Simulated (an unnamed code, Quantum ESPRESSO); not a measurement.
# Band offsets of the AlP/BeTe(110) superlattice, 5 + 5 layers, a = 5.473 Å, part 7 of 7

Aim: valence and conduction offsets of the AlP/BeTe(110) superlattice, 5 + 5 layers, a = 5.473 Å from the line-up of mean potentials.

Quantum ESPRESSO 7.5; plane-wave DFT, LDA, GBRV ultrasoft pseudopotentials; cross-check by the unnamed code with PAW datasets.

So far. Step 14 (Projections on atomic orbitals): The atomic orbitals miss 0.5 % of the occupied states; for empty states the projections can miss much more. Step 18 (Offsets by the unnamed code's align-bands): The step of the mean potential differs from pw.x's, since each set of potentials has its own local parts; only the offsets compare.

## (20) Ground state of bulk BeTe, with smearing = mp and degauss = 0.01

A sensitivity test on the input.

Level of this step: plane-wave DFT, LDA, GBRV ultrasoft pseudopotentials (Quantum ESPRESSO 7.5).

b.w0.in

```
&control
  prefix = 'b.w0'
  outdir = './out'
  pseudo_dir = './pseudo'
  calculation = 'scf'
  tprnfor = .true.
/
&system
  ibrav = 0
  nat = 4
  ntyp = 2
  ecutwfc = 40
  ecutrho = 200
  occupations = 'smearing'
  smearing = 'mp'
  degauss = 0.01
/
&electrons
  conv_thr = 1e-07
  mixing_beta = 0.5
  electron_maxstep = 120
/
ATOMIC_SPECIES
  Be  9.0122  be_lda_v1.4.uspp.F.UPF
  Te  127.6000  te_lda_v1.uspp.F.UPF
CELL_PARAMETERS angstrom
  5.47300000000000 0.00000000000000 0.00000000000000
  0.00000000000000 3.86999541343397 0.00000000000000
  0.00000000000000 0.00000000000000 3.86999541343397
ATOMIC_POSITIONS crystal
  Be  0.000000000000 0.000000000000 0.000000000000
  Te  0.250000000000 0.500000000000 0.000000000000
  Be  0.500000000000 0.500000000000 0.500000000000
  Te  0.750000000000 0.000000000000 0.500000000000
K_POINTS automatic
  6 8 8 0 0 0
```

Run with:

```console
> OMP_NUM_THREADS=1 mpirun -n 4 pw.x -nk 4 -in b.w0.in > b.w0.out
```

What it wrote:

```text
[banner, memory and clock lines left out]
Program PWSCF v.7.5 starts
[citation notice left out]

[...]
Message from routine setup:
[...]
bravais-lattice index     =            0
     lattice parameter (alat)  =      10.3425  a.u.
     unit-cell volume          =     553.1500 (a.u.)^3
     number of atoms/cell      =            4
     number of atomic types    =            2
     number of electrons       =        20.00
     number of Kohn-Sham states=           14
     kinetic-energy cutoff     =      40.0000  Ry
     charge density cutoff     =     200.0000  Ry
     scf convergence threshold =      1.0E-07
     mixing beta               =       0.5000
     number of iterations used =            8  plain     mixing
     Exchange-correlation= SLA  PZ   NOGX NOGC
                           (   1   1   0   0   0   0   0)

[...]
PseudoPot. # 1 for Be read from file:
     ./pseudo/be_lda_v1.4.uspp.F.UPF
     Pseudo is Ultrasoft, Zval =  4.0
     Generated by new atomic code, or converted to UPF format
     Using radial grid of  769 points,  6 beta functions with:
                l(1) =   0
                l(2) =   0
                l(3) =   0
                l(4) =   1
                l(5) =   1
                l(6) =   2
     Q(r) pseudized with 10 coefficients,  rinner =    1.000   1.000   1.000
                                                       1.000   1.000

     PseudoPot. # 2 for Te read from file:
     ./pseudo/te_lda_v1.uspp.F.UPF
     Pseudo is Ultrasoft + core correction, Zval =  6.0
     Generated by new atomic code, or converted to UPF format
     Using radial grid of  891 points,  5 beta functions with:
                l(1) =   0
                l(2) =   0
                l(3) =   1
                l(4) =   1
                l(5) =   2
     Q(r) pseudized with  6 coefficients,  rinner =    1.800   1.800   1.800
                                                       1.800   1.800

     atomic species   valence    mass     pseudopotential
     Be                4.00     9.01220     Be( 1.00)
     Te                6.00   127.60000     Te( 1.00)

      8 Sym. Ops. (no inversion) found

[...]
number of k points=    60  Methfessel-Paxton smearing, width (Ry)=  0.0100
[...]
Dense  grid:    26427 G-vectors     FFT dimensions: (  48,  36,  36)

     Smooth grid:    18841 G-vectors     FFT dimensions: (  45,  30,  30)

     Initial potential from superposition of free atoms

     starting charge      19.9993, renormalised to      20.0000
     Starting wfcs are   18 randomized atomic wfcs

     Self-consistent Calculation

     iteration #  1     ecut=    40.00 Ry     beta= 0.50
     Davidson diagonalization with overlap
     ethr =  1.00E-02,  avg # of iterations =  2.9

     Threshold (ethr) on eigenvalues was too large:
     Diagonalizing with lowered threshold

     Davidson diagonalization with overlap
     ethr =  4.22E-04,  avg # of iterations =  2.1

     total energy              =    -109.16833650 Ry
     estimated scf accuracy    <       0.08911235 Ry

     iteration #  2     ecut=    40.00 Ry     beta= 0.50
[...]
total energy              =    -109.17129002 Ry
     estimated scf accuracy    <       0.00917219 Ry

     iteration #  3     ecut=    40.00 Ry     beta= 0.50
[...]
total energy              =    -109.17266702 Ry
     estimated scf accuracy    <       0.00057239 Ry

     iteration #  4     ecut=    40.00 Ry     beta= 0.50
[...]
c_bands:  1 eigenvalues not converged
[...]
total energy              =    -109.17277930 Ry
     estimated scf accuracy    <       0.00005126 Ry

     iteration #  5     ecut=    40.00 Ry     beta= 0.50
[...]
total energy              =    -109.17278162 Ry
     estimated scf accuracy    <       0.00009569 Ry

     iteration #  6     ecut=    40.00 Ry     beta= 0.50
[...]
total energy              =    -109.17279780 Ry
     estimated scf accuracy    <       0.00000018 Ry

     iteration #  7     ecut=    40.00 Ry     beta= 0.50
[...]
End of self-consistent calculation

          k = 0.0000 0.0000 0.0000 (  2405 PWs)   bands (ev):

   -92.2915 -92.2907  -6.7348  -4.6291   0.6635   3.2463   3.2463   6.1908
     6.1908   6.1908   7.8106   8.6634   9.7246   9.7246

          k = 0.0000 0.0000 0.1768 (  2381 PWs)   bands (ev):

   -92.2911 -92.2908  -6.6243  -4.6196   0.7765   2.6640   3.3620   5.2667
     5.7264   6.1244   8.2076   9.4025   9.8542   9.9007

[...]
the Fermi energy is     6.8751 ev

!    total energy              =    -109.17279835 Ry
     estimated scf accuracy    <       0.00000001 Ry
     smearing contrib. (-TS)   =       0.00000000 Ry
     internal energy E=F+TS    =    -109.17279835 Ry

     The total energy is F=E-TS. E is the sum of the following terms:
     one-electron contribution =     -31.75288114 Ry
     hartree contribution      =      14.76353078 Ry
     xc contribution           =     -38.63613761 Ry
     ewald contribution        =     -53.54731038 Ry

     convergence has been achieved in   7 iterations

     Forces acting on atoms (cartesian axes, Ry/au):

     atom    1 type  1   force =     0.00000000    0.00000000    0.00000000
     atom    2 type  2   force =    -0.00000645    0.00000000    0.00000000
     atom    3 type  1   force =     0.00000000    0.00000000    0.00000000
     atom    4 type  2   force =     0.00000645    0.00000000    0.00000000

     Total force =     0.000009     Total SCF correction =     0.000059
     SCF correction compared to forces is large: reduce conv_thr to get better values

[...]
```

Hardware: 4 MPI ranks of Arm Neoverse V1, shared host.

Beside the run it was changed from:

| quantity | this run | unchanged run | difference |
| --- | --- | --- | --- |
| free energy (eV) | -1485.372 | -1485.372 | 0 |
| SCF iterations | 7 | 7 |  |

The free energy moves by +0 meV an atom.

## (21) What came out

* valence top of BeTe less that of AlP: -0.09 eV
* conduction bottom of BeTe less that of AlP: 0.07 eV
* gap of bulk AlP along the path: 1.46 eV
* gap of bulk BeTe along the path: 1.62 eV
* the valence offset by the unnamed code: -0.08 eV

In words: The valence top of BeTe lies 0.09 eV below that of AlP, and its conduction bottom 0.07 eV above (LDA, GBRV ultrasoft). At this level the alignment is straddling (type I): one gap lies inside the other. The conduction bottom lies at X in AlP and at X in BeTe. The atoms are held on ideal sites, so the interface is not relaxed. The thickness of the layers was not varied. Quantum ESPRESSO and the unnamed code give -0.09 and -0.08 eV for the valence offset, which agree. Both crystals are held cubic at a = 5.473 Å, a typed value between or near their lattice constants, which no run here tested; a real film grown on one of them would be clamped in the plane and relax along the normal. Semilocal gaps are too small and can put the valleys in the wrong order, which spoils the conduction offset more than the valence offset. Spin-orbit coupling is left out; depending on the atoms that carry the levels of interest, it can split and shift them by tens to hundreds of meV.

[Logs are printed without paths, hosts, clocks, repeated set-up lines and the standing remarks that a program may print on its own settings, such as how far it seeks lower states.]

[Hosts, paths, dates, database ids (printed as entryN), source tags and the programs' standing remarks are cut or masked in the printed files.]

[Maps of the electrostatic potential energy from the unnamed code leave out the sawtooth potential of an applied field or a dipole correction, so their vacuum need not be flat; planar profiles and work functions include it.]
